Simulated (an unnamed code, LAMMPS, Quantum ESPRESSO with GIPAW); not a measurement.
# Separating shift and quadrupolar coupling in 11B MQMAS of a model borosilicate glass

The model is a borosilicate glass of 29 atoms, Si3B2Li10O14, relaxed by DFT; shifts by GIPAW (PBE, against BF3·OEt2), field gradients by PAW. The triple-quantum MAS spectrum is simulated at 18.8 T (256.9 MHz, spin 3/2), sheared, with both axes in ppm so that δ_F1 = δ_iso − (10/17) δ_QIS and the centre of gravity δ_F2 = δ_iso + δ_QIS.

```csv
ridge,atoms,δ_F1 (ppm),δ_F2 (ppm)
1,1,1.55,0.48
2,1,-1.09,-1.55
```

Q: What are the isotropic shift and the quadrupolar product behind each ridge?

δ_iso = (17 δ_F1 + 10 δ_F2) / 27 and δ_QIS = (17/27)(δ_F2 − δ_F1) = −25000 (P_Q/ν0)² ppm, with P_Q = |C_Q| (1 + η²/3)^½.

```csv
ridge,δ_iso (ppm),P_Q (MHz),surroundings in the model,mean bond (Å),bridge angle (°)
1,1.2,1.33,B[4],1.507,136
2,-1.3,0.87,B[4],1.500,133
```

The last columns come from the model and can't be read from the spectrum alone. A cell this small, quenched at 50 K/ps, samples local units but gives no reliable shares of them. Strain and the lack of motion tend to raise the couplings of tetrahedral and modifier sites above measured ones. Four-coordinate boron with a non-bridging oxygen, which this model holds, is rare in real glasses and comes from the quench potential. The cell's shape was held, which leaves principal stresses that differ by up to 5.6 GPa. The response used a single k-point, (¼, ¼, ¼). In tests on three oxide cells of about 25 atoms that left errors of 1 to 3.5 ppm on Si and Al, under 1 ppm on B, Li and H and 5 to 12 ppm on O (r.m.s., against a shifted 2×2×2 mesh); other nuclei were not tested. Spans missed by up to 10 ppm on Si and Al and by tens of ppm on O, so none are given for anions. The reference line of 11B has a scatter of 0.18 ppm.

Wall times in the study that this comes from, which may hold more runs than are used here (Li10Si3B2O14, 29 atoms), on shared hosts:

| program | run | level | k-mesh | cutoff | hardware | wall time |
| --- | --- | --- | --- | --- | --- | --- |
| unnamed code | cell relaxation | PBE | 2×2×2 | 420 eV | 4 threads of Arm Neoverse V2 | 44 s |
| unnamed code | SCF and fields at the nuclei | PBE | 2×2×2 | 420 eV | 2 threads of Intel Xeon at 2.30GHz | 9.7 s |

Each time is that of one step. Some steps read the files of earlier runs, which need not all be listed here.

[Logs are printed without paths, hosts, clocks, repeated set-up lines and the standing remarks that a program may print on its own settings, such as how far it seeks lower states.]

[Hosts, paths, dates, database ids (printed as entryN), source tags and the programs' standing remarks are cut or masked in the printed files.]

[Where a shifted k mesh is named, it is that of the shielding runs; field gradients and relaxations by the unnamed code can have run on the unshifted mesh.]

[This study's Quantum ESPRESSO runs used a patched development version (8.0dev).]
